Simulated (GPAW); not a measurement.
Computed results, one entry a study.

```
! title: Ballistic transport through a Mo chain with a Pt atom on top of one atom, cheap and dear
! method: GPAW LCAO, PAW setups; Landauer transmission from Green's functions with principal layers (ASE), zero bias (and 1 further level or step)
! program: GPAW 26.7.0
! settings of one run: DZP basis, PBE, grid spacing 0.2 Å, smearing width 0.1 eV, energies (-2, 2, 0.05) eV, broadening 0.0001 eV, 1×1×3 SCF mesh, 10 k-points along the leads, period 11.25 Å, temperature 200 K, bias (0.1, 0.2, 0.5, 1, 1.5, 2) V
! cost: 6 runs, 18 min in all on 1 thread of Intel Xeon 6975P-C (Granite Rapids), shared host (the runs of this entry)
! notes: The geometry was built from estimated bond lengths and not relaxed, so the numbers describe this model structure. The run had no spin polarisation, so a magnetic state, which chains and small molecules with open shells often have, wasn’t tested. Spin-orbit coupling is left out, which matters for the heavy atoms here. The currents use the zero-bias T(E) throughout, which holds only while the bias is small against the distance to the nearest feature.
! conductance: 4.88 G₀
! transmission at the Fermi level, mean of the spins: 4.89
CELL_PARAMETERS angstrom
9.00000 0.00000 0.00000
0.00000 9.00000 0.00000
0.00000 0.00000 33.75000
ATOMIC_POSITIONS crystal
Mo 0.50000 0.50000 0.03333
Mo 0.50000 0.50000 0.10000
Mo 0.50000 0.50000 0.16667
Mo 0.50000 0.50000 0.23333
Mo 0.50000 0.50000 0.30000
Mo 0.50000 0.50000 0.36667
Mo 0.50000 0.50000 0.43333
Mo 0.50000 0.50000 0.50000
Pt 0.74602 0.50000 0.50000
Mo 0.50000 0.50000 0.56667
Mo 0.50000 0.50000 0.63333
Mo 0.50000 0.50000 0.70000
Mo 0.50000 0.50000 0.76667
Mo 0.50000 0.50000 0.83333
Mo 0.50000 0.50000 0.90000
Mo 0.50000 0.50000 0.96667
```

[Logs are printed without paths, hosts, clocks, repeated set-up lines and the standing remarks that a program may print on its own settings, such as how far it seeks lower states.]

[Hosts, paths, dates, database ids (printed as entryN), source tags and the programs' standing remarks are cut or masked in the printed files.]
